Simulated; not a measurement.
## Stack of 1T-MgBr2 under alpha-Ga2Se3 ferroelectric layer, shifted by two thirds of the diagonal in a perpendicular field

What dipole does a perpendicular field induce in the stack of 1T-MgBr2 under alpha-Ga2Se3 ferroelectric layer, shifted by two thirds of the diagonal, and does the gap follow? A positive field points along +c.

Program: an electronic-structure code. Level of theory: plane-wave DFT, PBE-D3(BJ), built-in PAW. Results are calculated unless marked as measured.

## (1) Set-up

The cell holds 8 atoms: 2 Br, 1 Mg, 3 Se and 2 Ga. Its edges and angles: a = 3.860 Å, b = 3.860 Å, c = 55.396 Å, α = 90.0°, β = 90.0°, γ = 120.0°. Regions: layer 1: 1T-MgBr2, 3 atoms (2 Br and 1 Mg); layer 2: alpha-Ga2Se3 ferroelectric layer, 5 atoms (3 Se and 2 Ga). Vacuum lies along c.

## (2) Relaxing the slab

The starting cell is a guess, so the in-plane lattice and the atoms are relaxed first, with the slab cut off from its images along the normal.

input.yaml

```yaml
crystal:
  lattice:
    - [3.86, 0.0, 0.0]
    - [-1.93, 3.3428580586, 0.0]
    - [0.0, 0.0, 55.3963608056]
  atoms:
    - { symbol: Br, position: [0.6666666667, 0.3333333333, 0.3899173102] }
    - { symbol: Mg, position: [0.0, 0.0, 0.4122672653] }
    - { symbol: Br, position: [0.3333333333, 0.6666666667, 0.4346172205] }
    - { symbol: Se, position: [0.6666666667, 0.3333333333, 0.4914801616] }
    - { symbol: Ga, position: [0.0, 0.0, 0.5138555671] }
    - { symbol: Se, position: [0.0, 0.0, 0.5575407472] }
    - { symbol: Ga, position: [0.3333333333, 0.6666666667, 0.5875180306] }
    - { symbol: Se, position: [0.6666666667, 0.3333333333, 0.6100826898] }
  periodic: [true, true, false]
kpoints:
  mp_grid: { grid: [12, 12, 1] }
hamiltonian:
  xc: pbe
  dispersion: d3bj
scf:
  occupations: { method: fermi_dirac, width: 0.05 }
  convergence: { dr2_threshold: 1.0e-09 }
relax:
  f_tol: 0.004
  max_steps: 90
  cell: {}
output:
  write_potential: true
  write_density: true
  volumetric_format: npy
```

The run is started by

```sh
dft run input.yaml --threads 4 --pin off --max-ram 6144MiB --backend cpu --events-out ev --progress --plain --runs-dir out
```

Numbers of over 12 decimals in the logs are rounded to 6 here.

Log:

```text
Warning: relax.cell: scf.convergence.dr2_threshold = 1e-9 eV is looser than the 1.62377718695e-10 eV advised for a relaxation that steers and ends on the stress (1e-10 eV for each atom of the cell: 8, times the square of relax.cell.stress_2d_tol = 0.05 N/m over 22.2 Å (the atoms' height at the walk's start and 5 Å past either face), 2.253e-2 GPa, over a crystal's default 0.05). What an SCF threshold leaves in a stress goes as its square root, and in the free energy as the threshold itself, and one threshold admits the most on a small cell: [figures from the program's tests cut] Set scf.convergence.dr2_threshold to 1.62377718695e-10 eV or tighter. [rest of the remark cut]
Engine: dft, x86_64-unknown-linux-gnu
Pseudopotentials: kind: paw
Pseudopotential: Br, paw, valence charge 7, recommended cutoff 420 eV (normal), Br.paw
Pseudopotential: Mg, paw, valence charge 10, recommended cutoff 420 eV (normal), Mg.paw
Pseudopotential: Se, paw, valence charge 16, recommended cutoff 420 eV (normal), Se.paw
Pseudopotential: Ga, paw, valence charge 13, recommended cutoff 420 eV (normal), Ga.paw
Functional definition: PBE
  parameter kappa = 0.804
  parameter beta = 0.066725
  exchange = pbe_x(kappa = kappa, mu = beta*pi^2/3)
  correlation = pbe_c(beta = beta)
Crystal: 8 atoms, lattice volume = 714.803 Å³
Basis set: ecut = 420 eV, 14045 PW (Γ), exchange–correlation on 54×54×750 points (8 copies of the dense FFT grid, shifted against one another)
Bands: 59, of which v1, the nominal top of the filled ones, is band 49 counted from 1 (48 counted from 0)
Symmetry: 6 space group operations
Space group: P3m1 (ITA 156), of the structure as read, at distance tolerance 8.9e-5 Å
k-points: 19 of 144 (time reversal used)
Non-local potential: Br, projectors of the file, l = 0: 2, l = 1: 2, l = 2: 2
Non-local potential: Mg, projectors of the file, l = 0: 3, l = 1: 2, l = 2: 1
Non-local potential: Se, projectors of the file, l = 0: 2, l = 1: 2, l = 2: 3, l = 3: 1
Non-local potential: Ga, projectors of the file, l = 0: 2, l = 1: 2, l = 2: 3, l = 3: 1
PAW form: soft (Blöchl's): semilocal exchange-correlation on the pseudo side does not see the compensation charge
PAW one-centre angular grid: Br, 110 points (default); XC on 64 Gauss nodes
PAW one-centre angular grid: Mg, 110 points (default); XC on 64 Gauss nodes
PAW one-centre angular grid: Se, 590 points (default); XC on 64 Gauss nodes
PAW one-centre angular grid: Ga, 590 points (default); XC on 64 Gauss nodes
Initial density: superposition of atomic densities (neutral atoms: chi_scale 0, normalization atom), corrected by the library's trained network
Initial wavefunctions: pseudopotential atomic-orbital guess
Functional: x = pbe(κ = 0.804, μ = 0.219515), c = pbe(β = 0.066725)
SCF iter   1: F=—  HF=-31471.957291 eV  |F-HF|=—  |Δ(HF+E_count)|=         —  Δρ=1.16e-3  dr2=1.79e-1  ethr=1.77e-3  ⟨swp⟩=12.3  Hψ=5953  notcnv=0  defer=29
preconditioner: auto → Resta (q_TF=auto, 1.959 Å⁻¹)  ε∞=1.7  [insulator: Δε(μ)=1.109 eV  Ē_g=13.304 eV  σ=0.050 eV  W_gap=1.00  n_scr=88 (ndim 8)  ℏωp=10.8 eV  f_vac=0.717  D(μ)=0.00/eV (n_scr^D=0)  ε∞_Penn≈1.7  vacuum switching on, ρ_ref=1.3e-2 e/Å³]
SCF iter   2: F=—  HF=-31472.041809 eV  |F-HF|=—  |Δ(HF+E_count)|=   8.45e-2  Δρ=2.86e-3  dr2=1.31e0  ethr=1.82e-4  ⟨swp⟩=4.9  Hψ=2113  notcnv=0  defer=63  recentre
SCF iter   3: F=—  HF=-31471.944493 eV  |F-HF|=—  |Δ(HF+E_count)|=   9.73e-2  Δρ=4.22e-4  dr2=1.73e-2  ethr=1.82e-4  ⟨swp⟩=4.1  Hψ=1688  notcnv=0  defer=60
SCF iter   4: F=—  HF=-31471.943559 eV  |F-HF|=—  |Δ(HF+E_count)|=   9.34e-4  Δρ=2.46e-4  dr2=6.25e-4  ethr=1.77e-5  ⟨swp⟩=2.1  Hψ=1562  notcnv=0  defer=58
SCF iter   5: F=—  HF=-31471.944098 eV  |F-HF|=—  |Δ(HF+E_count)|=   5.39e-4  Δρ=9.40e-5  dr2=3.68e-4  ethr=6.38e-7  ⟨swp⟩=3.0  Hψ=2186  notcnv=0  defer=58
SCF iter   6: F=—  HF=-31471.944115 eV  |F-HF|=—  |Δ(HF+E_count)|=   1.70e-5  Δρ=4.13e-5  dr2=3.20e-5  ethr=3.76e-7  ⟨swp⟩=2.4  Hψ=1426  notcnv=0  defer=58
SCF iter   7: F=—  HF=-31471.944110 eV  |F-HF|=—  |Δ(HF+E_count)|=   5.18e-6  Δρ=1.95e-5  dr2=1.65e-5  ethr=3.27e-8  ⟨swp⟩=2.8  Hψ=1728  notcnv=0  defer=58
SCF iter   8: F=—  HF=-31471.944109 eV  |F-HF|=—  |Δ(HF+E_count)|=   1.02e-6  Δρ=9.58e-6  dr2=5.33e-6  ethr=1.69e-8  ⟨swp⟩=2.0  Hψ=1149  notcnv=0  defer=58
SCF iter   9: F=—  HF=-31471.944084 eV  |F-HF|=—  |Δ(HF+E_count)|=   2.42e-5  Δρ=2.32e-6  dr2=2.45e-7  ethr=5.44e-9  ⟨swp⟩=2.2  Hψ=1438  notcnv=0  defer=59
SCF iter  10: F=—  HF=-31471.944084 eV  |F-HF|=—  |Δ(HF+E_count)|=   4.61e-8  Δρ=1.17e-6  dr2=1.10e-8  ethr=2.50e-10  ⟨swp⟩=2.7  Hψ=1942  notcnv=0  defer=59
SCF iter  11: F=—  HF=-31471.944084 eV  |F-HF|=—  |Δ(HF+E_count)|=   5.37e-9  Δρ=3.65e-7  dr2=1.74e-9  ethr=1.13e-11  ⟨swp⟩=3.0  Hψ=2239  notcnv=0  defer=59
SCF iter  12: F=—  HF=-31471.944084 eV  |F-HF|=—  |Δ(HF+E_count)|=   3.61e-9  Δρ=2.06e-7  dr2=1.55e-9  ethr=1.02e-12  ⟨swp⟩=10.5  Hψ=7838  notcnv=0
SCF iter  13: F=-31471.944084 eV  HF=-31471.944084 eV  |F-HF|=1.67e-10  |Δ(HF+E_count)|=  4.44e-10  Δρ=7.93e-8  dr2=2.54e-10  ethr=1.02e-12  ⟨swp⟩=7.2  Hψ=6830  notcnv=0
SCF 1 converged in 13 iterations: F = -31471.944084 eV  dr2 = 2.54e-10
  greatest PAW one-centre occupation: 1.000 electrons in one spin orbital (limit 2), on the Mg atom at site 1 (counted from 0), in its partial waves of l = 0
relax step   1: F+E_penalty+E_count = -31471.94408447 eV  Δ(F+E_penalty+E_count) = +0.000e0 eV  max|allowed force component| = 1.894e0 eV/Å  Δτ_max = 0.0000 Å  P = +0.521 N/m  Ω = 714.803 Å³  fix = [c, alpha, beta]  reactions: c +0.000 N/m  (13 SCF iters, accepted)
Crystal: 8 atoms, lattice volume = 711.569 Å³
Basis set: ecut = 420 eV, 13949 PW (Γ), exchange–correlation on 54×54×750 points (8 copies of the dense FFT grid, shifted against one another)
Initial density: handed on by an earlier stage of this run
Initial wavefunctions: those handed on with the density
iter 1 solved again at ethr=1.01e-4 eV; its pass at ethr=3.10e-3 eV (dr2=9.88e-2 eV) is discarded
SCF iter   1: F=—  HF=-31472.474792 eV  |F-HF|=—  |Δ(HF+E_count)|=         —  Δρ=2.59e-3  dr2=9.17e-2  ethr=1.01e-4  ⟨swp⟩=4.5  Hψ=6045  notcnv=0
preconditioner: auto → Resta (q_TF=auto, 1.961 Å⁻¹)  ε∞=1.7  [insulator: Δε(μ)=0.993 eV  Ē_g=13.258 eV  σ=0.050 eV  W_gap=1.00  n_scr=88 (ndim 8)  ℏωp=10.8 eV  f_vac=0.714  D(μ)=0.00/eV (n_scr^D=0)  ε∞_Penn≈1.7  vacuum switching on, ρ_ref=1.3e-2 e/Å³]
SCF iter   2: F=—  HF=-31472.470615 eV  |F-HF|=—  |Δ(HF+E_count)|=   4.18e-3  Δρ=1.58e-3  dr2=1.75e-1  ethr=9.36e-5  ⟨swp⟩=5.1  Hψ=2513  notcnv=0  defer=38
[...]
relax step   5: F+E_penalty+E_count = -31472.52759291 eV  Δ(F+E_penalty+E_count) = +1.307e-2 eV  max|allowed force component| = 4.565e-1 eV/Å  Δτ_max = 0.0647 Å  P = +0.194 N/m  Ω = 690.985 Å³  energy of the carried Pulay correction = +8.567e-4 eV  fix = [c, alpha, beta]  (10 SCF iters, rejected (line search))
[...]
relax step   6: F+E_penalty+E_count = -31472.54411093 eV  Δ(F+E_penalty+E_count) = -3.448e-3 eV  max|allowed force component| = 1.701e-2 eV/Å  Δτ_max = 0.0285 Å  P = -0.106 N/m  Ω = 692.932 Å³  energy of the carried Pulay correction = +7.855e-4 eV  fix = [c, alpha, beta]  reactions: c -0.000 N/m  (11 SCF iters, accepted)
[...]
relax step   7: F+E_penalty+E_count = -31472.54400002 eV  Δ(F+E_penalty+E_count) = +1.109e-4 eV  max|allowed force component| = 5.307e-2 eV/Å  Δτ_max = 0.0055 Å  P = +0.142 N/m  Ω = 691.855 Å³  energy of the carried Pulay correction = +8.248e-4 eV  fix = [c, alpha, beta]  (8 SCF iters, rejected (line search))
[...]
relax step   8: F+E_penalty+E_count = -31472.54418872 eV  Δ(F+E_penalty+E_count) = -7.779e-5 eV  max|allowed force component| = 3.151e-3 eV/Å  Δτ_max = 0.0027 Å  P = -0.023 N/m  Ω = 692.570 Å³  energy of the carried Pulay correction = +7.987e-4 eV  fix = [c, alpha, beta]  reactions: c -0.000 N/m  (8 SCF iters, accepted)
[...]
relax step   9: F+E_penalty+E_count = -31472.54420421 eV  Δ(F+E_penalty+E_count) = -1.549e-5 eV  max|allowed force component| = 3.267e-3 eV/Å  Δτ_max = 0.0089 Å  P = -0.000 N/m  Ω = 692.513 Å³  energy of the carried Pulay correction = +8.008e-4 eV  fix = [c, alpha, beta]  reactions: c -0.000 N/m  (8 SCF iters, accepted)
Initial wavefunctions: pseudopotential atomic-orbital guess (no wavefunctions were taken with the density)
iter 1 solved again at ethr=2.53e-6 eV; its pass at ethr=3.10e-3 eV (dr2=2.48e-3 eV) is discarded
SCF iter   1: F=—  HF=-31472.543365 eV  |F-HF|=—  |Δ(HF+E_count)|=         —  Δρ=1.44e-5  dr2=4.50e-7  ethr=2.53e-6  ⟨swp⟩=4.7  Hψ=10314  notcnv=0
eigensolver tolerance schedule: the retry pair's looser diagonalisation over-reported the residual by 5508.46 of it (diagonalisation noise at an unbounded share of the residual, at the tolerance the schedule requests for it); recorded, not acted on — ethr = c·dr2/N_el stays at c = 1.0e-1
preconditioner: auto → Resta (q_TF=auto, 1.970 Å⁻¹)  ε∞=1.7  [insulator: Δε(μ)=1.047 eV  Ē_g=13.293 eV  σ=0.050 eV  W_gap=1.00  n_scr=88 (ndim 8)  ℏωp=10.9 eV  f_vac=0.710  D(μ)=0.00/eV (n_scr^D=0)  ε∞_Penn≈1.7  vacuum switching on, ρ_ref=1.3e-2 e/Å³]
SCF iter   2: F=—  HF=-31472.543350 eV  |F-HF|=—  |Δ(HF+E_count)|=   1.52e-5  Δρ=1.20e-5  dr2=4.35e-7  ethr=4.59e-10  ⟨swp⟩=5.6  Hψ=3914  notcnv=0
SCF iter   3: F=—  HF=-31472.543350 eV  |F-HF|=—  |Δ(HF+E_count)|=   1.56e-7  Δρ=2.33e-6  dr2=2.08e-7  ethr=4.43e-10  ⟨swp⟩=2.1  Hψ=1660  notcnv=0
SCF iter   4: F=—  HF=-31472.543350 eV  |F-HF|=—  |Δ(HF+E_count)|=   4.23e-8  Δρ=2.52e-6  dr2=8.88e-7  ethr=2.12e-10  ⟨swp⟩=3.0  Hψ=1805  notcnv=0  recentre
SCF iter   5: F=—  HF=-31472.543350 eV  |F-HF|=—  |Δ(HF+E_count)|=   7.44e-8  Δρ=8.16e-7  dr2=1.96e-8  ethr=2.12e-10  ⟨swp⟩=2.1  Hψ=1210  notcnv=0
SCF iter   6: F=-31472.543350 eV  HF=-31472.543350 eV  |F-HF|=1.22e-9  |Δ(HF+E_count)|=   1.71e-9  Δρ=2.50e-7  dr2=9.45e-10  ethr=1.02e-12  ⟨swp⟩=16.8  Hψ=10186  notcnv=0
SCF 10 converged in 6 iterations: F = -31472.543350 eV  dr2 = 9.45e-10
relax step  10: F+E_penalty+E_count = -31472.54335017 eV  Δ(F+E_penalty+E_count) = +8.540e-4 eV  max|allowed force component| = 3.343e-3 eV/Å  Δτ_max = 0.0000 Å  P = +0.003 N/m  Ω = 692.513 Å³  fix = [c, alpha, beta]  reactions: c +0.000 N/m  stress off target by 3.02e-3 N/m on what of the cell is left free  SCF on the basis re-selected at this cell (its energy is not comparable with the rows above)  (6 SCF iters)
basis re-selected at this cell: Δ(F+E_penalty+E_count) = +8.540e-4 eV, ΔP = +0.003 N/m vs the last step (what re-selecting the basis moved, of the pressure what is left beyond the Pulay correction that the steps carried, after the strain that the cell walked since its last selection, with what the two solves' SCF thresholds leave and, on support functions, any second-order correction that the steps lacked; it is no m [...]
WARN: The output density's exchange-correlation potential varies sharply where the density is thin. Do not read a vacuum level from v_tot or v_xc, or from such a field of the output density. On a cell that repeats whose density bears no net charge and no dipole along the vacuum's axis use v_es (v_loc + v_h of the components); under efield.dipole_correction with no amplitude use v_es + v_field, which holds any externa [...]
SCF converged after 6 iterations
Free energy (F): -31472.543350 eV
Harris-Foulkes:  -31472.543350 eV  (|F-HF|=1.22e-9)
Internal energy: -31472.543348 eV  (E = F + TS)
E sigma→0 (E₀):  -31472.543349 eV
Entropy (-TS):   -0.000002 eV (-0.000 meV/atom)
Fermi energy:    -4.823496 eV
--- Per-component energies (eV) ---
  E_band       = -2895.133368
  E_kinetic    = 930.790739
  E_local      = -654360.001194  (includes V_loc(G=0)·N_el)
  E_nonlocal   = -697.889284
  E_hartree    = 326056.193906
  E_xc         = -1008.432631
  E_vxc        = -654.691521  (∫ρ·V_xc dr)
  E_paw        = -14502.359689  (= ΣΔE_a)
  E_vpaw       = -225.736167  (= ΣTr[D̂ρ^β])
  E_aug_tail   = -0.002032  (compensation charges beyond the density's cutoff)
  E_ewald      = 312111.266738
  E_disp       = -2.109901  (pairwise vdW)
  E_smearing   = -0.000002  (= −TS)
  E_closure    = -0.000000  (closes the sum)
  Σ components = -31472.543350   (vs F -31472.543350, Δ=0.00e0)
--- Forces (eV/Å), atoms counted from 1 ---
  atom   1  Br     0.00000000     0.00000000    -0.00026819
  atom   2  Mg     0.00000000    -0.00000000     0.00061346
  atom   3  Br    -0.00000000    -0.00000000    -0.00156886
  atom   4  Se     0.00000000     0.00000000     0.00147883
  atom   5  Ga     0.00000000    -0.00000000     0.00072585
  atom   6  Se     0.00000000     0.00000000    -0.00256166
  atom   7  Ga     0.00000000    -0.00000000    -0.00175616
  atom   8  Se     0.00000000    -0.00000000     0.00334384
  max |Σ_I F_I| component: 7.11e-6 eV/Å
--- 2D stress c σ (N/m, compression-positive) ---
        0.003015       0.000000      -0.000000
        0.000000       0.003015      -0.000000
       -0.000000      -0.000000       0.000000
  P = ½ c Tr σ = 0.0030 N/m
--- Band table (eV; the first three rows and the last of 19) ---
  k-point 0: bands = [... 45 lower, -5.7414, -5.7414, -5.6064, -5.6064, -4.3508, -3.3777, -2.8352, -1.8173, ... 6 higher]
  k-point 1: bands = [... 45 lower, -6.3624, -6.0480, -5.8157, -5.4462, -3.9054, -2.9733, -2.5862, -1.5249, ... 6 higher]
  k-point 2: bands = [... 45 lower, -6.6709, -6.4780, -6.2983, -5.3978, -3.4167, -2.6785, -2.0798, -1.5785, ... 6 higher]
  k-point 18: bands = [... 45 lower, -8.2062, -7.8400, -7.4259, -5.9186, -3.4182, -2.9396, -1.5197, -1.2681, ... 6 higher]
  the weakly bound empty levels are not read free of the cell's end (no_gap_told)
--- Relaxed structure (9 steps of the walk, 7 accepted, 1 SCFs on fresh bases) ---
  F+E_penalty+E_count = -31472.54335017 eV   max|allowed force component| = 3.343e-3 eV/Å   (the final SCF, on the basis selected at the relaxed cell)
  cell:  # Å, volume = 692.5132 Å³
    - [3.799339, 0, 0]
    - [-1.899670, 3.290324, 0]
    - [0, 0, 55.3963608056]
  atoms:
    - { symbol: Br, position: [0.666667, 0.333333, 0.382390] }
    - { symbol: Mg, position: [-2.2551405187698498e-17, -1.850371707681668e-17, 0.409907] }
    - { symbol: Br, position: [0.333333, 0.666667, 0.437329] }
    - { symbol: Se, position: [0.666667, 0.333333, 0.495616] }
    - { symbol: Ga, position: [-2.2551405187698498e-17, -1.850371707681668e-17, 0.516316] }
    - { symbol: Se, position: [-2.2551405187698498e-17, -1.850371707681668e-17, 0.558592] }
    - { symbol: Ga, position: [0.333333, 0.666667, 0.587272] }
    - { symbol: Se, position: [0.666667, 0.333333, 0.609856] }
```

Run time: 7.1 min. Hardware: 4 threads of Intel Xeon at 2.50GHz (Skylake/Cascade Lake), shared host; peak memory 1.6 GiB.

Step by step:

```tsv
step	energy less that of the first step (eV)	largest force component (eV/Å)	volume (Å³)
1	0.0000	1.8941	714.80
2	-0.5119	0.4332	711.57
3	-0.5861	0.3499	701.10
4	-0.5966	0.1603	689.92
5	-0.5835	0.4565	690.98
6	-0.6000	0.0170	692.93
7	-0.5999	0.0531	691.86
8	-0.6001	0.0032	692.57
9	-0.6001	0.0033	692.51
10*	-0.5993	0.0033	692.51
```

Relaxation steps marked * repeat the geometry before them on a plane-wave basis chosen anew for their cell, so energy and pressure can jump there. Relaxation steps 5, 7 were tried and not accepted.

Forces are held to the 6 operations that the run works with; a distortion that breaks them can't arise in this run.

```tsv
cell as run	before	after	change
a (Å)	3.860	3.799	-1.6 %
b (Å)	3.860	3.799	-1.6 %
```

The atoms that moved most (Å, along periodic axes as changes of fractional coordinates times the final cell, across vacuum about the mean position):

```tsv
atom	dx	dy	dz	length
Br1	0.000	0.000	-0.417	0.417
Se4	0.000	0.000	0.229	0.229
Br3	0.000	0.000	0.150	0.150
Ga5	0.000	0.000	0.136	0.136
Mg2	0.000	0.000	-0.131	0.131
Se6	0.000	0.000	0.058	0.058
Ga7	0.000	0.000	-0.014	0.014
Se8	0.000	0.000	-0.013	0.013
```

The lattice constant a goes from 3.860 to 3.799 Å.

[end of part 1 of 2]

[Logs are printed without paths, hosts, clocks, repeated set-up lines and the standing remarks that a program may print on its own settings, such as how far it seeks lower states.]

[Hosts, paths, dates, database ids (printed as entryN), source tags and the programs' standing remarks are cut or masked in the printed files.]

[Maps of the electrostatic potential energy from the program leave out the sawtooth potential of an applied field or a dipole correction, so their vacuum need not be flat; planar profiles and work functions include it.]
